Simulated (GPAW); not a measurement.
# Screening of a field by Ti2NO2 MXene monolayer, part 2 of 2

How does Ti2NO2 MXene monolayer screen a perpendicular field?

GPAW 26.7.0; GPAW, PAW setups; layer in a repeated cell with vacuum, relaxation of atoms and in-plane cell (the session's first sound run).

So far. Step 5 (Field on): The dipole is now -0.0232 e Å, against -1.8e-4 in the run without a field.

### 8. Field on

Level of this step: GPAW, PAW setups; slab in vacuum (GPAW).

The input, run.py:

```python
import json
import numpy as np
from ase import Atoms
from gpaw import GPAW, PW
from gpaw.external import ConstantElectricField

slab = Atoms(
    ['O', 'Ti', 'N', 'Ti', 'O'],
    positions=[
        [-0.00000, 1.71103, 8.00000],
        [1.48180, 0.85551, 8.96461],
        [-0.00000, 0.00000, 10.23864],
        [-0.00000, 1.71103, 11.51268],
        [1.48180, 0.85551, 12.47729]],
    cell=[[2.96359, 0.0, 0.0], [-1.4818, 2.56655, 0.0], [0.0, 0.0, 20.4773]],
    pbc=[True, True, False])

slab.calc = GPAW(mode=PW(500), xc='PBE', kpts={'size': (12, 12, 1), 'gamma': True},
                 occupations={'name': 'fermi-dirac', 'width': 0.05}, nbands='160%',
                 convergence={'density': 1e-05}, maxiter=200,
                 poissonsolver={'dipolelayer': 'xy'},
                 external=ConstantElectricField(0.1, [0, 0, 1]),
                 symmetry={'tolerance': 1e-3}, txt='slab.txt')
result = {}
energy = slab.get_potential_energy()
fermi = slab.calc.get_fermi_level()
v = slab.calc.get_electrostatic_potential().mean((0, 1)) - fermi
n = slab.calc.get_pseudo_density().mean((0, 1))
L = slab.cell[2, 2]
z = np.arange(len(v)) * L / len(v)
low, high = slab.positions[:, 2].min(), slab.positions[:, 2].max()
below, above = np.interp([low - 5.8, high + 5.8], z, v)
slopes = [np.interp(x, z, np.gradient(v, z)) for x in (low - 5.8, high + 5.8)]
eps = np.array([[slab.calc.get_eigenvalues(k, s) for k in range(len(slab.calc.get_ibz_k_points()))]
                for s in range(slab.calc.get_number_of_spins())]) - fermi
top, bottom = eps[eps < 0].max(), eps[eps > 0].min()
dipole = slab.get_dipole_moment()[2]
print(f'energy {energy:.4f} eV, Fermi level {fermi:.4f} eV, dipole {dipole:.5f} e A')
print(f'potential 5.8 A off the faces, from the Fermi level: lower {below:.4f} eV, upper {above:.4f} eV')
print(f'slope of the potential there: lower {slopes[0]:.5f}, upper {slopes[1]:.5f} eV/A')
print(f'nearest levels on the mesh: {top:.4f} and {bottom:.4f} eV')
print('magnetic moment', round(slab.get_magnetic_moment(), 3))
result.update(energy=energy, fermi=fermi, dipole=dipole, below=below, above=above, slopes=slopes, edges=[top, bottom],
              z=z.tolist(), v=v.tolist(), n=n.tolist(), positions=slab.positions.tolist(),
              forces=slab.get_forces(apply_constraint=False).tolist(), moments=slab.get_magnetic_moments().tolist())
json.dump(result, open('result.json', 'w'))
```

Run with:

```console
OMP_NUM_THREADS=1 OPENBLAS_NUM_THREADS=1 python run.py
```

The program printed:

```text
energy -42.6078 eV, Fermi level -0.9377 eV, dipole 0.02321 e A
potential 5.8 A off the faces, from the Fermi level: lower 6.1028 eV, upper 5.5507 eV
slope of the potential there: lower -0.00114, upper 0.00114 eV/A
nearest levels on the mesh: -0.0137 and 0.0623 eV
magnetic moment 0.0
```

Elapsed: 92 s, on 1 thread of AMD EPYC 9B14 (Zen 4), shared host; peak memory 0.46 GiB.

The dipole is now 0.0232 e Å, against -1.8e-4 in the run without a field.

### 9. In a field

run.py, as its differences from that of step 8:

```diff
@@ -21,3 +21,3 @@
                  poissonsolver={'dipolelayer': 'xy'},
-                 external=ConstantElectricField(0.1, [0, 0, 1]),
+                 external=ConstantElectricField(0.2, [0, 0, 1]),
                  symmetry={'tolerance': 1e-3}, txt='slab.txt')
```

The program printed:

```text
energy -42.6113 eV, Fermi level -0.9383 eV, dipole 0.04643 e A
potential 5.8 A off the faces, from the Fermi level: lower 6.3799 eV, upper 5.2755 eV
slope of the potential there: lower -0.00113, upper 0.00114 eV/A
nearest levels on the mesh: -0.0137 and 0.0623 eV
magnetic moment 0.0
```

It took 93 s on 1 thread; peak memory 0.46 GiB.

The dipole is now 0.0464 e Å, against -1.8e-4 in the run without a field.

### 10. Field on

run.py, as its differences from that of step 9:

```diff
@@ -21,3 +21,3 @@
                  poissonsolver={'dipolelayer': 'xy'},
-                 external=ConstantElectricField(0.2, [0, 0, 1]),
+                 external=ConstantElectricField(0.3, [0, 0, 1]),
                  symmetry={'tolerance': 1e-3}, txt='slab.txt')
```

The program printed:

```text
energy -42.6171 eV, Fermi level -0.9393 eV, dipole 0.06965 e A
potential 5.8 A off the faces, from the Fermi level: lower 6.6576 eV, upper 5.0007 eV
slope of the potential there: lower -0.00113, upper 0.00115 eV/A
nearest levels on the mesh: -0.0137 and 0.0623 eV
magnetic moment 0.0
```

The job ended after 91 s (1 thread; peak memory 0.46 GiB).

The electrostatic potential energy of an electron (without an applied field's), less the Fermi level, planar mean oscillates, so the rows of the table below give means over windows of 0.5 Å about each position, cut where the curve ends. Its maxima inside the range that stand out by 2 % of the span (Å: eV): 0.57: 6.66, 8.34: -11.0, 9.76: -6.78, 10.71: -7.06, 12.13: -12.1. Its minima: 8.06: -12.8, 9.01: -20.2, 10.24: -14.3, 11.47: -20.9, 12.42: -14.0.

Electrostatic potential energy of an electron (without an applied field's), less the Fermi level, planar mean against z; means over each step:

```csv
z (Å),"electrostatic potential energy of an electron (without an applied field's), less the Fermi level, planar mean (eV)"
0.0,6.13
0.5,6.61
1.0,6.66
1.5,6.66
2.0,6.66
2.5,6.66
3.0,6.66
3.5,6.66
4.0,6.66
4.5,6.65
5.0,6.65
5.5,6.65
6.0,6.63
6.5,6.51
7.0,5.79
7.5,1.18
8.0,-10.6
8.5,-13.2
9.0,-18.9
9.5,-10.3
10.0,-10.2
10.5,-10.1
11.0,-11.2
11.5,-19.7
12.0,-14.0
12.5,-11.5
13.0,0.0997
13.5,4.27
14.0,4.88
14.5,4.98
15.0,4.99
15.5,5.00
16.0,5.00
16.5,5.00
17.0,5.00
17.5,5.00
18.0,5.00
18.5,5.00
19.0,5.00
19.5,5.00
20.0,5.07
```

The dipole is now 0.0696 e Å, against -1.8e-4 in the run without a field.

### 11. The series

The members are put on one axis.

This step: induced dipole against applied field (GPAW 26.7.0).

Table of dipole along the normal by field:

```
field (V/Å)  dipole along the normal (e·Å)
     -0.200                        -0.0464
     -0.100                        -0.0232
     -0.050                        -0.0116
      0.000                        -1.8e-4
      0.050                         0.0116
      0.100                         0.0232
      0.200                         0.0464
      0.300                         0.0696
```

### 12. Summary of results

| Item | Value |
| --- | --- |
| work function, both faces | 5.83 eV |
| dipole along the normal | -1.8e-4 e Å |
| induced dipole per field | 0.232 e Å per V/Å |
| out-of-plane polarisability per area, α/(ε0 A) | 5.52 Å |

**Reading.** The field induces 0.232 e Å per V/Å, a polarisable thickness α/(ε0 A) of 5.52 Å beside 4.48 Å between the outermost nuclei. A perfect conductor would give the distance between its two image planes; a dielectric of thickness t gives t(1 - 1/ε). The induced dipole is linear in the field over this range. The cell holds an odd number of electrons, so without spin polarisation it must come out metallic and without a moment, whatever its true state. The layer's cell and atoms come from the relaxation; spin-orbit coupling and temperature are left out.

[Logs are printed without paths, hosts, clocks, repeated set-up lines and the standing remarks that a program may print on its own settings, such as how far it seeks lower states.]

[Hosts, paths, dates, database ids (printed as entryN), source tags and the programs' standing remarks are cut or masked in the printed files.]
